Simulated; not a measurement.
# Simulated STM of Cr monolayer on Ta(110), started ferromagnetic, part 2 of 4

Aim: Tersoff-Hamann images and vacuum spectra of Cr monolayer on Ta(110), started ferromagnetic.

Plane-wave DFT, PBE, built-in PAW (the session's first sound run).

So far, work function, upper face (eV): step 2 (relaxing the slab) 4.19.

In doubt: warnings of the run leave room for a lower electronic state, so energies may not be the lowest and differences between runs may mislead.

## 3. Band densities for the images

This step: plane-wave DFT, PBE, built-in PAW; Tersoff-Hamann images.

In the Tersoff-Hamann model the current follows the density of the states between the Fermi level and the bias, at the tip's place. That density is a faint tail, so the mesh is dense, empty bands are added and converged tightly, and narrow windows give the spectrum.

The input, input.yaml:

```yaml
crystal:
  lattice:
    - [4.6810468915, 0.0, 0.0]
    - [0.0, 3.31, 0.0]
    - [0.0, 0.0, 26.1060129824]
  atoms:
    - { symbol: Ta, position: [0.0, 0.0, 0.3255954866] }
    - { symbol: Ta, position: [0.5, 0.5, 0.3255954866] }
    - { symbol: Ta, position: [0.0, 0.5, 0.4152500596] }
    - { symbol: Ta, position: [0.5, 0.0, 0.4152500596] }
    - { symbol: Ta, position: [0.0, 0.0, 0.5042514355] }
    - { symbol: Ta, position: [0.5, 0.5, 0.5042514355] }
    - { symbol: Ta, position: [0.0, 0.5, 0.5963944407] }
    - { symbol: Ta, position: [0.5, 0.0, 0.5963944407] }
    - { symbol: Cr, position: [0.0, 0.0, 0.6671887512], spin: 3.0 }
    - { symbol: Cr, position: [0.5, 0.5, 0.6671887512], spin: 3.0 }
magnetization:
  spin_polarized: true
kpoints:
  mp_grid: { grid: [14, 18, 1] }
hamiltonian:
  xc: pbe
scf:
  occupations: { method: fermi_dirac, width: 0.05 }
  convergence: { dr2_threshold: 1.0e-09 }
  n_extra_bands: 22
efield:
  axis: 3
  dipole_correction: true
  ramp_position: 0.97
  ramp_width: 0.06
output:
  band_densities:
    - { e_range: [-0.1, 0] }
    - { e_range: [-0.5, 0] }
    - { e_range: [-1.0, 0] }
    - { e_range: [0, 0.1] }
    - { e_range: [0, 0.5] }
    - { e_range: [0, 1.0] }
    - { e_range: [-2.0, -1.8] }
    - { e_range: [-1.8, -1.6] }
    - { e_range: [-1.6, -1.4] }
    - { e_range: [-1.4, -1.2] }
    - { e_range: [-1.2, -1.0] }
    - { e_range: [-1.0, -0.8] }
    - { e_range: [-0.8, -0.6] }
    - { e_range: [-0.6, -0.4] }
    - { e_range: [-0.4, -0.2] }
    - { e_range: [-0.2, 0.0] }
    - { e_range: [0.0, 0.2] }
    - { e_range: [0.2, 0.4] }
    - { e_range: [0.4, 0.6] }
    - { e_range: [0.6, 0.8] }
    - { e_range: [0.8, 1.0] }
    - { e_range: [1.0, 1.2] }
    - { e_range: [1.2, 1.4] }
    - { e_range: [1.4, 1.6] }
    - { e_range: [1.6, 1.8] }
    - { e_range: [1.8, 2.0] }
  band_residual_tolerance: 0.0001
  dos: { projected: true, e_range: [-5, 4] }
  write_potential: true
  write_density: true
  volumetric_format: npy
```

On the command line:

```sh
> dft run input.yaml --threads 4 --pin off --max-ram 6144MiB --backend cpu --events-out ev --progress --plain --runs-dir out
```

Numbers of over 12 decimals in the logs are rounded to 6 here.

The program printed:

```text
[...]
Crystal: 10 atoms, lattice volume = 404.493 Å³
Basis set: ecut = 420 eV, 7971 PW (Γ)
Bands: 88, of which v1, the nominal top of the filled ones, is band 66 counted from 1 (65 counted from 0)
Symmetry: 8 space group operations
k-points: 80 of 252
[...]
Starting moments: Σ|m| = 6 μB on 2 of 10 sites
[...]
SCF iter   1: F=—  HF=-86215.342791 eV  |F-HF|=—  |Δ(HF+E_count)|=         —  Δρ=6.88e-2 (↑6.88e-2 ↓2.52e-2)  dr2=1.62e2  dr2_m=3.42e0  M=2.303 μB ∫|m|=3.517 μB  β_m=0.49  ethr=3.10e-3  p=0.000 e·Å  D=1.42e-7 V/Å  ΔV_dip=-0.00 eV  dr2_dipole=5.42e-1  V_vac-E_F(+/−)=7.48/7.48 eV  ⟨swp⟩=9.0  Hψ=68767  notcnv=0  defer=109
[...]
SCF iter  19: F=-86207.714592 eV  HF=-86207.714592 eV  |F-HF|=5.82e-11  |Δ(HF+E_count)|=  7.28e-11  Δρ=5.09e-8 (↑5.09e-8 ↓4.90e-8)  dr2=2.40e-10  dr2_m=3.05e-12  M=1.338 μB ∫|m|=1.968 μB  ethr=1.00e-12  p=0.059 e·Å  D=2.66e-2 V/Å  ΔV_dip=-0.69 eV  dr2_dipole=7.31e-11  V_vac-E_F(+/−)=4.12/4.82 eV  ⟨swp⟩=16.9  Hψ=65980  notcnv=0
SCF 1 converged in 19 iterations: F = -86207.714592 eV  dr2 = 2.40e-10
[...]
Symmetry: 4 space group operations
[...]
SCF iter   1: F=—  HF=-86207.714592 eV  |F-HF|=—  |Δ(HF+E_count)|=         —  Δρ=5.07e-8 (↑5.07e-8 ↓4.94e-8)  dr2=2.40e-10  dr2_m=3.05e-12  M=1.338 μB ∫|m|=1.968 μB  ethr=1.00e-12  p=0.059 e·Å  D=2.66e-2 V/Å  ΔV_dip=-0.69 eV  dr2_dipole=7.29e-11  V_vac-E_F(+/−)=4.12/4.82 eV  ⟨swp⟩=1.2  Hψ=56547  notcnv=0
efield: sawtooth ramp at fractional position 0.9700 (kept from the solve that this one continues, or follows in the run), width 0.0600; the density the first Hamiltonian is built on has a dipole p = 0.059 e·Å; the dipole correction subtracts the counter field D = 2.66e-2 V/Å, which shifts the + side's vacuum level by -0.69 eV against the − side's; the planar-averaged density in the ramp window peaks in size at 5.1e-6 e/Å³
[...]
SCF iter   2: F=—  HF=-86207.714592 eV  |F-HF|=—  |Δ(HF+E_count)|=   5.48e-8  Δρ=5.55e-6 (↑4.57e-6 ↓5.55e-6)  dr2=7.66e-6  dr2_m=1.40e-9  M=1.338 μB ∫|m|=1.968 μB  β_m=0.30  ethr=1.00e-12  p=0.059 e·Å  D=2.66e-2 V/Å  ΔV_dip=-0.69 eV  dr2_dipole=4.33e-6  V_vac-E_F(+/−)=4.12/4.82 eV  ⟨swp⟩=5.2  Hψ=33215  notcnv=0
[...]
SCF iter   5: F=-86207.714592 eV  HF=-86207.714592 eV  |F-HF|=1.46e-10  |Δ(HF+E_count)|=   2.82e-9  Δρ=1.78e-7 (↑1.78e-7 ↓1.27e-7)  dr2=5.99e-10  dr2_m=3.35e-11  M=1.338 μB ∫|m|=1.968 μB  ethr=1.00e-12  p=0.059 e·Å  D=2.66e-2 V/Å  ΔV_dip=-0.69 eV  dr2_dipole=1.59e-10  V_vac-E_F(+/−)=4.12/4.82 eV  ⟨swp⟩=1.1  Hψ=30127  notcnv=0
SCF 2 converged in 5 iterations: F = -86207.714592 eV  dr2 = 5.99e-10
WARN: the run takes no state from an SCF along what the orbitals of the run's state read of its open shells (or to have them read: on a GPU, or by another smearing), with 4 of the crystal's symmetry operations given up: the memory left no room for the minimisation of its SCF, so that no field was tried
WARN: an SCF from antiferromagnetic starting moments (0.00, 0.00, 0.00, 0.00, 0.00, 0.00, 0.00, 0.00, -3.00, 3.00 Bohr magnetons, atom by atom) was not made, by what the run has read of turns of its moments that order reads lower: the deck asks for what bars it, or types moments that do (magnetization.spin_polarized, in the input reference, names some of the keys), or the run goes by scf.lower_state_search: light, the default, which as a rule tries one only behind a close that has lost an order of both signs, or on which an open d or half-filled 4f shell of a PAW file has lost a moment that was set nearer to Hund's than to what is left; [rest of the remark cut]
[...]
NSCF: frozen V_eff on 2 k-points
[...]
SCF converged after 19 iterations
Magnetization: 1.3382 μB (66.6691 up, 65.3309 down)
Absolute magnetization: 1.9698 μB (∫|ρ↑−ρ↓|, with the PAW one-centre terms)
[...]
Per-site moments (μB) at R_I (Å): [(0.00130312, 1.182449), (0.00130312, 1.182449), (-0.00361366, 1.176713), (-0.00361366, 1.176713), (0.00428308, 1.176713), (0.00428308, 1.176713), (-0.076540, 1.023358), (-0.076540, 1.023358), (0.676550, 1.023358), (0.676550, 1.023358)]
Free energy (F): -86207.714592 eV
[...]
Internal energy: -86207.606168 eV  (E = F + TS)
E sigma→0 (E₀):  -86207.660380 eV
Entropy (-TS):   -0.108424 eV (-10.842 meV/atom)
Fermi energy:    5.296603 eV
Dipole field:    D = 0.026561 V/Å  (p = 0.059373 e·Å, saw-weighted, corrected)
Work function:   Φ+ = 4.1223 eV   Φ− = 4.8157 eV
[...]
--- Band table (eV; the first three rows and the last of 160) ---
  k-point 0 ↑: bands = [... 62 lower, 5.0502, 5.3108, 5.7457, 5.7844, 5.8053, 5.9000, 6.0868, 6.1623, ... 18 higher]
  k-point 1 ↑: bands = [... 62 lower, 5.0487, 5.2659, 5.6817, 5.7091, 5.8541, 5.9161, 5.9331, 6.1202, ... 18 higher]
  k-point 2 ↑: bands = [... 62 lower, 5.0872, 5.1521, 5.5426, 5.5780, 5.6155, 5.7691, 5.8431, 6.0287, ... 18 higher]
  k-point 79 ↓: bands = [... 62 lower, 5.1961, 5.1961, 5.6097, 5.6097, 6.0819, 6.0819, 6.6260, 6.6260, ... 18 higher]
--- Band densities, each state counted as filled ---
  window                                       electrons  max residual (eV)  cut levels
  e_range: [-0.1, 0]                 0.492063 + 0.698413             2.5e-6           0
  e_range: [-0.5, 0]                 3.916667 + 4.472222             3.2e-6           0
  e_range: [-1, 0]                   8.384921 + 8.365079             3.2e-6           0
  e_range: [0, 0.1]                  0.678571 + 0.694444             5.6e-6           0
  e_range: [0, 0.5]                  2.630952 + 2.900794             2.8e-5           0
  e_range: [0, 1]                    6.003968 + 4.976190             4.9e-5           0
  e_range: [-2, -1.8]                0.789683 + 0.626984             3.0e-6           0
  e_range: [-1.8, -1.6]              1.571429 + 0.980159             2.1e-6           0
  e_range: [-1.6, -1.4]              1.857143 + 2.246032             2.6e-6           0
  e_range: [-1.4, -1.2]              1.424603 + 1.305556             2.4e-6           0
  e_range: [-1.2, -1]                1.912698 + 1.412698             2.5e-6           0
  e_range: [-1, -0.8]                1.678571 + 1.492063             3.2e-6           0
  e_range: [-0.8, -0.6]              1.817460 + 1.626984             2.8e-6           0
  e_range: [-0.6, -0.4]              1.940476 + 1.638889             3.0e-6           0
  e_range: [-0.4, -0.2]              1.781746 + 2.003968             3.2e-6           0
  e_range: [-0.2, 0]                 1.166667 + 1.603175             2.5e-6           0
  e_range: [0, 0.2]                  1.154762 + 1.444444             1.1e-5           0
  e_range: [0.2, 0.4]                0.857143 + 0.968254             1.0e-5           0
  e_range: [0.4, 0.6]                1.250000 + 0.948413             4.7e-5           0
  e_range: [0.6, 0.8]                1.285714 + 0.746032             4.6e-5           0
  e_range: [0.8, 1]                  1.456349 + 0.869048             4.9e-5           0
  e_range: [1, 1.2]                  0.666667 + 1.250000             4.7e-5           0
  e_range: [1.2, 1.4]                0.809524 + 1.412698             3.0e-5           0
  e_range: [1.4, 1.6]                0.626984 + 1.023810             4.2e-5           0
  e_range: [1.6, 1.8]                0.777778 + 0.904762             4.1e-5           0
  e_range: [1.8, 2]                  0.777778 + 0.841270             4.4e-5           0
```

It took 6.8 min on 4 threads of Arm Neoverse V2, shared host; peak memory 5.2 GiB.

Numbers from this step:

```
energy at zero smearing        : -86207.6604 eV
total moment                   : 1.338 μB
work function, upper face      : 4.122 eV
work function, lower face      : 4.816 eV
dipole along the normal        : 0.05937 e·Å
decay constant at -0.1 V       : 1.062 Å⁻¹
decay constant at -0.5 V       : 1.098 Å⁻¹
decay constant at -1 V         : 1.106 Å⁻¹
decay constant at +0.1 V       : 1.013 Å⁻¹
decay constant at +0.5 V       : 1.018 Å⁻¹
decay constant at +1 V         : 0.9860 Å⁻¹
step between the vacuum levels : -0.6934 eV
```

Tip height over the top atom over a1 and a2. Constant current at the density 2.331e-05 e/Å^3, sample bias +0.1 V, tip polarisation 0.4 along the up spin.

Ten even steps from '0' (3.473 Å) to '9' (3.513 Å):
```
0147999777999741
0147998777899741
1257998767899752
2358998656899853
3368997555799863
4468986444689864
5579986333689975
5689985323589986
6789975212579987
7789974101479987
7799974101479997
7799974101479997
7799974101479997
7789974101479987
6789975212579987
5689985323589986
5579986333689975
4468986444689864
3368997555799863
2358998656899853
1257998767899752
0147998777899741
0147999777999741
0147999777999741
```
Columns: a1 from 0 to 0.938; rows upwards: a2 from 0 to 0.958.

Tip height over the top atom over a1 and a2. Constant current at the density 1.296e-04 e/Å^3, sample bias +0.5 V, tip polarisation 0.4 along the up spin.

Ten even steps from '_' (3.481 Å) to '@' (3.510 Å):
```
++++##@@@@%%==..__..==%%@@@@##++
==++##@@@@%%++::__::++%%@@@@##++
==++##@@@@%%++::..::++%%@@@@##++
--==##@@@@%%++::..::++%%@@@@##==
--==**@@@@%%**--::--**%%@@@@**==
::--**@@@@@@**--::--**@@@@@@**--
::--**%%@@@@**==--==**@@@@%%**--
..::++%%@@@@##==--==##@@@@%%++::
..::++%%@@@@##++==++##@@@@%%++::
__::++%%@@@@##++==++##@@@@%%++::
__..==%%@@@@##++++++##@@@@%%==..
__..==%%@@@@##**++**##@@@@%%==..
__..==%%@@@@##++++++##@@@@%%==..
__::++%%@@@@##++==++##@@@@%%++::
..::++%%@@@@##++==++##@@@@%%++::
..::++%%@@@@##==--==##@@@@%%++::
::--**%%@@@@**==--==**@@@@%%**--
::--**@@@@@@**--::--**@@@@@@**--
--==**@@@@%%**--::--**%%@@@@**==
--==##@@@@%%++::..::++%%@@@@##==
==++##@@@@%%++::..::++%%@@@@##++
==++##@@@@%%++::__::++%%@@@@##++
++++##@@@@%%==..__..==%%@@@@##++
++**##@@@@%%==..__..==%%@@@@##**
```
Columns: a1 from 0 to 0.938; rows upwards: a2 from 0 to 0.958.

Tip height over the top atom over a1 and a2. Constant current at the density 4.258e-04 e/Å^3, sample bias +1 V, tip polarisation 0.4 along the up spin.

Values in Å, 22 rows by 16 columns, each cell a mean:
```
3.522 3.520 3.517 3.511 3.502 3.492 3.482 3.474 3.471 3.474 3.482 3.492 3.502 3.511 3.517 3.520
3.518 3.517 3.515 3.510 3.502 3.493 3.484 3.478 3.475 3.478 3.484 3.493 3.502 3.510 3.515 3.517
3.514 3.513 3.511 3.507 3.502 3.496 3.488 3.482 3.480 3.482 3.488 3.496 3.502 3.507 3.511 3.513
3.508 3.508 3.507 3.505 3.502 3.498 3.492 3.488 3.487 3.488 3.492 3.498 3.502 3.505 3.507 3.508
3.501 3.501 3.502 3.503 3.502 3.500 3.497 3.494 3.494 3.494 3.497 3.500 3.502 3.503 3.502 3.501
3.495 3.495 3.497 3.501 3.502 3.503 3.502 3.501 3.501 3.501 3.502 3.503 3.502 3.501 3.497 3.495
3.487 3.488 3.493 3.498 3.502 3.505 3.507 3.507 3.507 3.507 3.507 3.505 3.502 3.498 3.493 3.488
3.481 3.483 3.488 3.496 3.502 3.507 3.511 3.513 3.513 3.513 3.511 3.507 3.502 3.496 3.488 3.483
3.475 3.478 3.485 3.493 3.502 3.510 3.514 3.517 3.518 3.517 3.514 3.510 3.502 3.493 3.485 3.478
3.472 3.475 3.482 3.492 3.502 3.511 3.517 3.520 3.521 3.520 3.517 3.511 3.502 3.492 3.482 3.475
3.470 3.473 3.481 3.492 3.502 3.511 3.517 3.521 3.523 3.521 3.517 3.511 3.502 3.492 3.481 3.473
3.471 3.474 3.482 3.492 3.502 3.511 3.517 3.520 3.522 3.520 3.517 3.511 3.502 3.492 3.482 3.474
3.475 3.478 3.485 3.493 3.502 3.510 3.515 3.517 3.518 3.517 3.515 3.510 3.502 3.493 3.485 3.478
3.480 3.482 3.488 3.495 3.502 3.507 3.511 3.513 3.514 3.513 3.511 3.507 3.502 3.495 3.488 3.482
3.487 3.488 3.492 3.498 3.502 3.505 3.507 3.508 3.508 3.508 3.507 3.505 3.502 3.498 3.492 3.488
3.494 3.495 3.497 3.500 3.502 3.503 3.502 3.502 3.502 3.502 3.502 3.503 3.502 3.500 3.497 3.495
3.501 3.501 3.502 3.503 3.502 3.500 3.498 3.495 3.494 3.495 3.498 3.500 3.502 3.503 3.502 3.501
3.508 3.508 3.507 3.505 3.502 3.498 3.493 3.488 3.488 3.488 3.493 3.498 3.502 3.505 3.507 3.508
3.513 3.513 3.511 3.507 3.502 3.496 3.488 3.483 3.481 3.483 3.488 3.496 3.502 3.507 3.511 3.513
3.518 3.517 3.514 3.509 3.502 3.494 3.485 3.478 3.475 3.478 3.485 3.494 3.502 3.509 3.514 3.517
3.521 3.520 3.517 3.511 3.502 3.492 3.482 3.474 3.472 3.474 3.482 3.492 3.502 3.511 3.517 3.520
3.523 3.521 3.517 3.511 3.502 3.492 3.481 3.473 3.470 3.473 3.481 3.492 3.502 3.511 3.517 3.521
```
Columns: a1 from 0 to 0.938; rows upwards: a2 from 0 to 0.958.

Tip height over the top atom over a1 and a2. Constant current at the density 2.213e-05 e/Å^3, sample bias -0.1 V, tip polarisation 0.4 along the up spin.

Values in Å, 22 rows by 16 columns, each cell a mean:
```
3.467 3.472 3.484 3.498 3.509 3.514 3.515 3.513 3.512 3.513 3.515 3.514 3.509 3.498 3.484 3.472
3.471 3.475 3.486 3.499 3.509 3.513 3.513 3.510 3.510 3.510 3.513 3.513 3.509 3.499 3.486 3.475
3.475 3.479 3.489 3.501 3.509 3.512 3.510 3.507 3.506 3.507 3.510 3.512 3.509 3.501 3.489 3.479
3.481 3.485 3.493 3.503 3.509 3.510 3.507 3.503 3.501 3.503 3.507 3.510 3.509 3.503 3.493 3.485
3.487 3.490 3.498 3.505 3.509 3.508 3.502 3.497 3.494 3.497 3.502 3.508 3.509 3.505 3.498 3.490
3.494 3.497 3.502 3.507 3.509 3.505 3.498 3.491 3.488 3.491 3.498 3.505 3.509 3.507 3.502 3.497
3.501 3.502 3.506 3.510 3.509 3.503 3.494 3.485 3.481 3.485 3.494 3.503 3.509 3.510 3.506 3.502
3.506 3.507 3.510 3.512 3.509 3.501 3.489 3.480 3.476 3.480 3.489 3.501 3.509 3.512 3.510 3.507
3.509 3.510 3.513 3.513 3.509 3.499 3.486 3.475 3.471 3.475 3.486 3.499 3.509 3.513 3.513 3.510
3.512 3.513 3.515 3.514 3.509 3.498 3.484 3.472 3.467 3.472 3.484 3.498 3.509 3.514 3.515 3.513
3.513 3.514 3.515 3.514 3.509 3.497 3.483 3.471 3.466 3.471 3.483 3.497 3.509 3.514 3.515 3.514
3.512 3.513 3.515 3.514 3.509 3.498 3.484 3.472 3.467 3.472 3.484 3.498 3.509 3.514 3.515 3.513
3.510 3.511 3.513 3.513 3.509 3.499 3.486 3.475 3.471 3.475 3.486 3.499 3.509 3.513 3.513 3.511
3.506 3.507 3.510 3.512 3.509 3.501 3.489 3.479 3.475 3.479 3.489 3.501 3.509 3.512 3.510 3.507
3.501 3.503 3.507 3.510 3.509 3.503 3.493 3.485 3.481 3.485 3.493 3.503 3.509 3.510 3.507 3.503
3.495 3.498 3.502 3.508 3.509 3.505 3.498 3.490 3.488 3.490 3.498 3.505 3.509 3.508 3.502 3.498
3.488 3.491 3.498 3.505 3.509 3.508 3.502 3.497 3.494 3.497 3.502 3.508 3.509 3.505 3.498 3.491
3.482 3.485 3.494 3.503 3.509 3.510 3.506 3.502 3.501 3.502 3.506 3.510 3.509 3.503 3.494 3.485
3.476 3.480 3.489 3.501 3.509 3.512 3.510 3.507 3.506 3.507 3.510 3.512 3.509 3.501 3.489 3.480
3.471 3.475 3.486 3.499 3.509 3.513 3.512 3.510 3.509 3.510 3.512 3.513 3.509 3.499 3.486 3.475
3.467 3.472 3.484 3.498 3.509 3.514 3.515 3.513 3.512 3.513 3.515 3.514 3.509 3.498 3.484 3.472
3.466 3.471 3.483 3.497 3.509 3.514 3.515 3.514 3.513 3.514 3.515 3.514 3.509 3.497 3.483 3.471
```
Columns: a1 from 0 to 0.938; rows upwards: a2 from 0 to 0.958.

Density over a1 and a2. Constant height 3.5 Å over the top atom, sample bias -0.5 V, tip polarisation 0.4 along the up spin.

Values in units of 1e-4 e/Å³, 22 rows by 16 columns, each cell a mean:
```
1.2 1.2 1.2 1.3 1.3 1.3 1.3 1.3 1.3 1.3 1.3 1.3 1.3 1.3 1.2 1.2
1.2 1.2 1.3 1.3 1.3 1.3 1.3 1.3 1.3 1.3 1.3 1.3 1.3 1.3 1.3 1.2
1.2 1.2 1.3 1.3 1.3 1.3 1.3 1.3 1.3 1.3 1.3 1.3 1.3 1.3 1.3 1.2
1.2 1.3 1.3 1.3 1.3 1.3 1.3 1.3 1.3 1.3 1.3 1.3 1.3 1.3 1.3 1.3
1.3 1.3 1.3 1.3 1.3 1.3 1.3 1.3 1.3 1.3 1.3 1.3 1.3 1.3 1.3 1.3
1.3 1.3 1.3 1.3 1.3 1.3 1.3 1.3 1.3 1.3 1.3 1.3 1.3 1.3 1.3 1.3
1.3 1.3 1.3 1.3 1.3 1.3 1.3 1.3 1.2 1.3 1.3 1.3 1.3 1.3 1.3 1.3
1.3 1.3 1.3 1.3 1.3 1.3 1.3 1.2 1.2 1.2 1.3 1.3 1.3 1.3 1.3 1.3
1.3 1.3 1.3 1.3 1.3 1.3 1.3 1.2 1.2 1.2 1.3 1.3 1.3 1.3 1.3 1.3
1.3 1.3 1.3 1.3 1.3 1.3 1.2 1.2 1.2 1.2 1.2 1.3 1.3 1.3 1.3 1.3
1.3 1.3 1.3 1.3 1.3 1.3 1.2 1.2 1.2 1.2 1.2 1.3 1.3 1.3 1.3 1.3
1.3 1.3 1.3 1.3 1.3 1.3 1.2 1.2 1.2 1.2 1.2 1.3 1.3 1.3 1.3 1.3
1.3 1.3 1.3 1.3 1.3 1.3 1.3 1.2 1.2 1.2 1.3 1.3 1.3 1.3 1.3 1.3
1.3 1.3 1.3 1.3 1.3 1.3 1.3 1.2 1.2 1.2 1.3 1.3 1.3 1.3 1.3 1.3
1.3 1.3 1.3 1.3 1.3 1.3 1.3 1.3 1.2 1.3 1.3 1.3 1.3 1.3 1.3 1.3
1.3 1.3 1.3 1.3 1.3 1.3 1.3 1.3 1.3 1.3 1.3 1.3 1.3 1.3 1.3 1.3
1.3 1.3 1.3 1.3 1.3 1.3 1.3 1.3 1.3 1.3 1.3 1.3 1.3 1.3 1.3 1.3
1.2 1.3 1.3 1.3 1.3 1.3 1.3 1.3 1.3 1.3 1.3 1.3 1.3 1.3 1.3 1.3
1.2 1.2 1.3 1.3 1.3 1.3 1.3 1.3 1.3 1.3 1.3 1.3 1.3 1.3 1.3 1.2
1.2 1.2 1.3 1.3 1.3 1.3 1.3 1.3 1.3 1.3 1.3 1.3 1.3 1.3 1.3 1.2
1.2 1.2 1.2 1.3 1.3 1.3 1.3 1.3 1.3 1.3 1.3 1.3 1.3 1.3 1.2 1.2
1.2 1.2 1.2 1.3 1.3 1.3 1.3 1.3 1.3 1.3 1.3 1.3 1.3 1.3 1.2 1.2
```
Columns: a1 from 0 to 0.938; rows upwards: a2 from 0 to 0.958.

[end of part 2 of 4]

[Logs are printed without paths, hosts, clocks, repeated set-up lines and the standing remarks that a program may print on its own settings, such as how far it seeks lower states.]

[Hosts, paths, dates, database ids (printed as entryN), source tags and the programs' standing remarks are cut or masked in the printed files.]
